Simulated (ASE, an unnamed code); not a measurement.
**2H-MoTe2/1T-ZrS2 heterobilayer (75 atoms): cost and accuracy of settings**

One fixed geometry of 2H-MoTe2/1T-ZrS2 heterobilayer (75 atoms) is solved on a ladder of settings. A setting counts as converged where the r.m.s. difference of forces stays under 1 % of the r.m.s. force.

Calculated with the unnamed code; Kohn-Sham DFT, PBE+D3(BJ), PAW (set soft_2, large core), plane waves.

This is a report of a sequence of runs, with most program output left out.

**1. The starting structure**

The cell holds 75 atoms: 13 Mo, 26 Te, 12 Zr and 24 S. Its edges and angles: a = 12.685 Å, b = 12.685 Å, c = 23.810 Å, α = 90.0°, β = 90.0°, γ = 120.0°. It derives from Te2Mo and ZrS2. 13 cells of 2H-MoTe2 (a = 3.52 Å, strained -0.05 %) and 12 cells of 1T-ZrS2 (a = 3.66 Å, +0.05 %) on one hexagonal cell, twist 16.10 deg; facing planes 3.29 Å apart; 14 Å of vacuum; displaced by a Gaussian of 0.01 Å. Regions: layer 1, 39 atoms (13 Mo and 26 Te); layer 2, 36 atoms (12 Zr and 24 S). Vacuum lies along c.

What the set-up can't give: Beside vacuum, support functions can miss their usual error bounds without a warning. The Brillouin zone is sampled at Γ only, in a cell whose shortest periodic width is 11 Å. Spin–orbit coupling is left out, which matters for the levels of the heavy elements.

**2. Plane-wave single point**

This run is the reference for what follows, at a cutoff of 420 eV.

input.yaml reads:

```yaml
crystal:
  lattice:
    - [12.6851, 0.0, 0.0]
    - [-6.34255, 10.98562, 0.0]
    - [0.0, 0.0, 23.81]
  atoms:
    - { symbol: Mo, position: [0.25754, 0.89784, 0.36991] }
    - { symbol: Te, position: [0.20492, 0.71823, 0.44476] }
    - { symbol: Te, position: [0.20607, 0.71781, 0.29435] }
    - { symbol: Mo, position: [0.33395, 0.66689, 0.3697] }
    - { symbol: Te, position: [0.28169, 0.48711, 0.44501] }
    - { symbol: Te, position: [0.2835, 0.48697, 0.29378] }
    - { symbol: Mo, position: [0.56557, 0.97425, 0.36971] }
    - { symbol: Te, position: [0.51373, 0.79457, 0.4457] }
[... 63 atom lines left out ...]
    - { symbol: S, position: [0.20743, 0.58711, 0.5836] }
    - { symbol: Zr, position: [0.04223, 0.08851, 0.64488] }
    - { symbol: S, position: [0.20765, 0.25357, 0.70618] }
    - { symbol: S, position: [0.20786, 0.08746, 0.58328] }
kpoints:
  mp_grid: { grid: [1, 1, 1] }
hamiltonian:
  xc: pbe
  dispersion: d3bj
  pseudopotentials: { kind: paw, core: large }
scf:
  occupations: { method: fermi_dirac, width: 0.05 }
output:
  forces: true
  populations: true
  dos:
    method: { smearing: { sigma: 0.1 } }
    de: 0.1
    projected:
      site_lists:
        Mo: [Mo]
        S: [S]
        Te: [Te]
        Zr: [Zr]
        layer_1: [0, 1, 2, 3, 4, 5, 6, 7, 8, 9, 10, 11, 12, 13, 14, 15, 16, 17, 18, 19, 20, 21, 22, 23, 24, 25, 26, 27, 28, 29, 30, 31, 32, 33, 34, 35, 36, 37, 38]
        layer_2: [39, 40, 41, 42, 43, 44, 45, 46, 47, 48, 49, 50, 51, 52, 53, 54, 55, 56, 57, 58, 59, 60, 61, 62, 63, 64, 65, 66, 67, 68, 69, 70, 71, 72, 73, 74]
  eigenvalues: true
  bader: true
  write_density: true
  write_potential: true
  volumetric_format: npy
```

Started as:

```console
> dft run input.yaml --threads 4 --pin off --max-ram 8192MiB --backend cpu --events-out ev --progress --plain --runs-dir out
```

The job ended after 7.7 min (4 threads of Arm Neoverse N1, shared host; peak memory 4.1 GiB; 30 min of CPU time).

The program notes that potentials were chosen by core size.

Numbers from this run:

* free energy: -264948.9171 eV
* free energy per atom: -3532.6522 eV/atom
* SCF cycles: 16
* r.m.s. force component: 0.1519 eV/Å
* longest force: 0.6001 eV/Å
* Fermi energy: 2.453 eV
* spacing of highest filled and lowest empty level: 0.3374 eV
* levels partly filled by over 2 per cent: 5
* spilling of the projection: 0.006515

The r.m.s. force component of 0.15 eV/Å sets the scale for the differences below.

**3. Support functions medium**

With localised support functions most steps grow linearly with size, though the diagonalisation grows faster unless the density matrix is cut; this run measures error and cost at this size.

This step: Kohn-Sham DFT, PBE+D3(BJ), PAW (set soft_2, large core), localised support functions (medium) (unnamed code).

input.yaml: that of step 2 with these lines changed.

```diff
@@ -15,2 +15,5 @@
   occupations: { method: fermi_dirac, width: 0.05 }
+  eigensolver: { kind: { support_functions: { accuracy: medium } } }
+  mixing: { beta: 0.2 }
+  max_iter: 150
 output:
@@ -29,6 +32 @@
         layer_2: [39, 40, 41, 42, 43, 44, 45, 46, 47, 48, 49, 50, 51, 52, 53, 54, 55, 56, 57, 58, 59, 60, 61, 62, 63, 64, 65, 66, 67, 68, 69, 70, 71, 72, 73, 74]
-  eigenvalues: true
-  bader: true
-  write_density: true
-  write_potential: true
-  volumetric_format: npy
```

Run time: 12 min. Hardware: 4 threads; peak memory 5.6 GiB; 44 min of CPU time.

The program notes that the band table was not solved further than the SCF left it and it switched symmetry off. Further notices: vacuum switching off with vacuum.

Keys that differ from the reference: support_functions.accuracy = "medium", scf.max_iter = 150 and scf.mixing.beta = 0.2.

Forces differ from the reference by 1.5 meV/Å r.m.s., 0.96 % of their size, within a tolerance of 1 %; the energy by -1.2 meV/atom. It took 12 min and 26 cycles; the reference's time can't be set against it, since the two runs asked for unlike analyses.

**4. Cutoff 500 eV**

The basis is enlarged, to see how much basis error the reference still holds. It goes from 420 to 500 eV.

This step: Kohn-Sham DFT, PBE+D3(BJ), PAW (set soft_2, large core), plane waves (unnamed code).

input.yaml: that of step 3 with these lines changed.

```diff
@@ -15,5 +15,2 @@
   occupations: { method: fermi_dirac, width: 0.05 }
-  eigensolver: { kind: { support_functions: { accuracy: medium } } }
-  mixing: { beta: 0.2 }
-  max_iter: 150
 output:
@@ -32 +29,4 @@
         layer_2: [39, 40, 41, 42, 43, 44, 45, 46, 47, 48, 49, 50, 51, 52, 53, 54, 55, 56, 57, 58, 59, 60, 61, 62, 63, 64, 65, 66, 67, 68, 69, 70, 71, 72, 73, 74]
+  eigenvalues: true
+basis:
+  ecutwfc: "500 eV"
```

Wall time 2.8 min (4 threads); peak memory 5 GiB.

Forces differ from the reference by 0.94 meV/Å r.m.s., 0.62 % of their size, within a tolerance of 1 %; the energy by -0.82 meV/atom.

**5. Functional RPBE+D3(BJ)**

This functional strengthens the gradient correction of exchange, which tends to weaken binding against PBE. Besides, the parameters of the dispersion term change with the functional.

This step: Kohn-Sham DFT, RPBE+D3(BJ), PAW (set soft_2, large core), plane waves (unnamed code).

input.yaml: that of step 4 with these lines changed.

```diff
@@ -10,3 +10,3 @@
 hamiltonian:
-  xc: pbe
+  xc: rpbe
   dispersion: d3bj
@@ -19,3 +19,3 @@
   dos:
-    method: { smearing: { sigma: 0.1 } }
+    method: { smearing: { sigma: 0.08 } }
     de: 0.1
@@ -30,3 +30 @@
   eigenvalues: true
-basis:
-  ecutwfc: "500 eV"
```

Elapsed: 2 min, on 4 threads; peak memory 4.1 GiB.

Forces differ from the reference by 426 meV/Å r.m.s., 280 % of their size.

**6. Isolated slab (cell lengthened by the program)**

Periodic images along the normal couple through the vacuum; this run cuts them off.

This step: Kohn-Sham DFT, PBE+D3(BJ), PAW (set soft_2, large core), plane waves (unnamed code).

input.yaml: that of step 5 with these lines changed.

```diff
@@ -7,2 +7,3 @@
     [... the 75 atom lines of step 2 ...]
+  periodic: [true, true, false]
 kpoints:
@@ -10,3 +11,3 @@
 hamiltonian:
-  xc: rpbe
+  xc: pbe
   dispersion: d3bj
@@ -19,3 +20,3 @@
   dos:
-    method: { smearing: { sigma: 0.08 } }
+    method: { smearing: { sigma: 0.15 } }
     de: 0.1
@@ -30 +31,4 @@
   eigenvalues: true
+  write_density: true
+  write_potential: true
+  volumetric_format: npy
```

Wall time 4.8 min (4 threads); peak memory 6.8 GiB; 19 min of CPU time.

The program notes that it set the height of the cell itself.

Forces differ from the reference by 4.6 meV/Å r.m.s., 3.0 % of their size; the energy by +1.0 meV/atom and the level spacing by +0.012 eV.

The run gave:

* free energy: -264948.8397 eV
* free energy per atom: -3532.6512 eV/atom
* SCF cycles: 17
* r.m.s. force component: 0.1525 eV/Å
* longest force: 0.6059 eV/Å
* Fermi energy: -5.181 eV
* spacing of highest filled and lowest empty level: 0.3494 eV
* levels partly filled by over 2 per cent: 4
* potential 4.5 Å over the upper face: 5.516 eV
* potential 4.5 Å under the lower face: 4.846 eV
* spilling of the projection: 0.006517

Length of the force by element:

```csv
element,coordination,atoms,mean length of the force (eV/Å),spread,least,most
Mo,all,13,0.326,0.140,0.0901,0.606
S,all,24,0.166,0.0907,0.0518,0.492
Te,all,26,0.26,0.121,0.0633,0.534
Zr,all,12,0.207,0.087,0.0948,0.400
```

Löwdin charges by element (they lack the spilled electrons, 0.054 e an atom on average):

| element | coordination | atoms | mean charge (e) | spread | least | most |
| --- | --- | --- | --- | --- | --- | --- |
| Mo | all | 13 | -0.0568 | 0.0042 | -0.0664 | -0.0517 |
| S | all | 24 | -0.358 | 0.019 | -0.386 | -0.325 |
| Te | all | 26 | 0.140 | 0.0203 | 0.109 | 0.175 |
| Zr | all | 12 | 0.815 | 0.004 | 0.807 | 0.822 |

By region:

```
 region  atoms  mean length of the force (eV/Å)
layer 1     39                            0.282
layer 2     36                             0.18
```

States in the cell by windows of 1 eV, zero at the Fermi level; the larger projections on atomic orbitals stand beside the total:

```csv
from (eV),to (eV),total,layer 1,layer 2,Te p,S p,Mo d,Zr d
-18,-14,0.0,0.0,0.0,0.0,0.0,0.0,0.0
-14,-13,2.0,0.0,2.0,0.0,0.0,0.0,0.0
-13,-12,43.0,2.4,40.6,0.1,0.3,0.0,4.1
-12,-11,24.3,19.1,5.2,1.1,0.1,0.7,0.2
-11,-10,30.5,30.3,0.1,0.9,0.0,3.2,0.0
-10,-9,0.1,0.1,0.0,0.0,0.0,0.0,0.0
-9,-6,0.0,0.0,0.0,0.0,0.0,0.0,0.0
-6,-5,17.3,11.1,6.0,8.1,3.8,1.6,1.5
-5,-4,48.5,23.0,25.1,16.4,17.6,5.6,5.9
-4,-3,81.7,33.2,47.7,19.4,32.8,10.3,12.5
-3,-2,71.3,30.7,39.6,18.1,31.3,11.9,7.1
-2,-1,62.9,42.7,19.3,24.2,18.6,16.8,0.4
-1,0,43.9,38.1,5.1,15.8,4.5,21.4,0.5
0,1,11.3,0.9,10.1,0.3,1.3,0.6,8.6
1,2,63.0,32.8,28.2,9.7,6.1,22.3,21.5
2,3,70.0,35.9,31.5,14.5,4.7,20.1,26.1
```

The stored curve holds about 425 of the 626 electrons; the rest, give or take the few that broadening carries across the Fermi level, lie in deeper levels below its range.

The levels nearest the highest filled one (over half full), pooled over k-points and spins:

```
level less the highest filled one (eV)  occupation
                               -0.0323        1.98
                               -0.0271        1.97
                               -0.0206        1.97
                               -0.0134        1.97
                               -0.0094        1.96
                                     0        1.96
                                 0.349        0.08
                                 0.363       0.061
                                 0.369       0.054
                                 0.928           0
                                 0.931           0
                                  1.28           0
```

Planar average of the electrostatic potential energy along the normal, with the Fermi level as zero, after a running mean with a triangular window 4 Å wide at its base:

```
height (Å)  potential energy (eV)
       0.0                   4.85
       1.3                   4.85
       2.5                   4.84
       3.8                   4.75
       4.9                   3.29
       6.2                  -1.86
       7.4                  -6.67
       8.7                  -8.89
       9.9                  -7.60
      11.2                  -2.88
      12.3                   0.46
      13.6                  -2.94
      14.9                  -8.34
      16.1                  -7.33
      17.4                  -0.79
      18.6                   3.96
      19.9                   5.47
      21.0                   5.51
      22.3                   5.52
      23.5                   5.52
      24.8                   5.52
      26.0                   5.52
      27.3                   5.52
      28.4                   5.52
      29.7                   5.52
      31.0                   5.52
      32.2                   5.47
      33.5                   5.22
      34.6                   4.95
      36.0                   4.85
      37.1                   4.85
      38.4                   4.85
      39.6                   4.85
      40.9                   4.85
      42.0                   4.85
      43.3                   4.85
```

**7. RPW86 exchange with PBE correlation+rVV10**

The model changes to rPW86 exchange with PBE correlation+rVV10: the semilocal functional is swapped along with the treatment of dispersion, so the differences belong to both.

This step: Kohn-Sham DFT, rPW86 exchange with PBE correlation+rVV10, PAW (set soft_2, large core), plane waves (unnamed code).

input.yaml: that of step 6 with these lines changed.

```diff
@@ -7,3 +7,2 @@
     [... the 75 atom lines of step 2 ...]
-  periodic: [true, true, false]
 kpoints:
@@ -11,5 +10,5 @@
 hamiltonian:
-  xc: pbe
-  dispersion: d3bj
+  xc: { exchange: rpw86, correlation: pbe }
   pseudopotentials: { kind: paw, core: large }
+  dispersion: rvv10
 scf:
@@ -20,3 +19,3 @@
   dos:
-    method: { smearing: { sigma: 0.15 } }
+    method: { smearing: { sigma: 0.1 } }
     de: 0.1
@@ -31,4 +30 @@
   eigenvalues: true
-  write_density: true
-  write_potential: true
-  volumetric_format: npy
```

The job ended after 3.2 min (4 threads; peak memory 5.1 GiB; 12 min of CPU time).

Keys that differ from the reference: hamiltonian.dispersion = "rvv10", hamiltonian.xc removed, hamiltonian.xc.correlation = "pbe" and hamiltonian.xc.exchange = "rpw86".

Forces differ from the reference by 212 meV/Å r.m.s., 139 % of their size; the level spacing by +0.0056 eV.

**8. Cutoff 350 eV**

The basis is cut, and this run measures the price in accuracy. It goes from 420 to 350 eV.

This step: Kohn-Sham DFT, PBE+D3(BJ), PAW (set soft_2, large core), plane waves (unnamed code).

input.yaml: that of step 7 with these lines changed.

```diff
@@ -10,5 +10,5 @@
 hamiltonian:
-  xc: { exchange: rpw86, correlation: pbe }
+  xc: pbe
+  dispersion: d3bj
   pseudopotentials: { kind: paw, core: large }
-  dispersion: rvv10
 scf:
@@ -17,3 +17,3 @@
   forces: true
-  populations: true
+  populations: intrinsic
   dos:
@@ -30 +30,3 @@
   eigenvalues: true
+basis:
+  ecutwfc: "350 eV"
```

Elapsed: 98 s, on 4 threads; peak memory 3.2 GiB; 5.9 min of CPU time.

The program notes that the cutoff lies under the one recommended for these potentials.

Forces differ from the reference by 0.74 meV/Å r.m.s., 0.49 % of their size, within a tolerance of 1 %; the energy by +3.3 meV/atom.

**9. What each setting buys**

Differences are against the plane-wave reference (Kohn-Sham DFT, PBE+D3(BJ), PAW (set soft_2, large core), plane waves), whose r.m.s. force component is 0.152 eV/Å. Energies are set beside the reference only for runs with its functional, potentials and electron count. Times are for 4 threads of Arm Neoverse N1, shared host. The reference's time includes Bader charges and grids, which some other runs skip.

```
                                           run  Δ force, r.m.s. (meV/Å)  share of r.m.s. force (%)  Δ energy (meV/atom)  Δ gap (eV)  cycles     time  host memory (GiB)
                                     reference                        -                          -                    -           -      16  7.7 min                4.1
                      support functions medium                     1.46                      0.960                -1.18      7.0e-4      26   12 min                5.6
                                 cutoff 500 eV                    0.937                      0.617               -0.816           0      17  2.8 min                5.0
                        functional RPBE+D3(BJ)                      426                        280                    -     -0.0016      15    2 min                4.1
isolated slab (cell lengthened by the program)                     4.61                       3.04                 1.03       0.012      17  4.8 min                6.8
     rPW86 exchange with PBE correlation+rVV10                      212                        139                    -      0.0056      14  3.2 min                5.1
                                 cutoff 350 eV                    0.743                      0.489                 3.28     -2.0e-4      15     98 s                3.2
```

[end of part 1 of 2]

[Logs are printed without paths, hosts, clocks, repeated set-up lines and the standing remarks that a program may print on its own settings, such as how far it seeks lower states.]

[Hosts, paths, dates, database ids (printed as entryN), source tags and the programs' standing remarks are cut or masked in the printed files.]
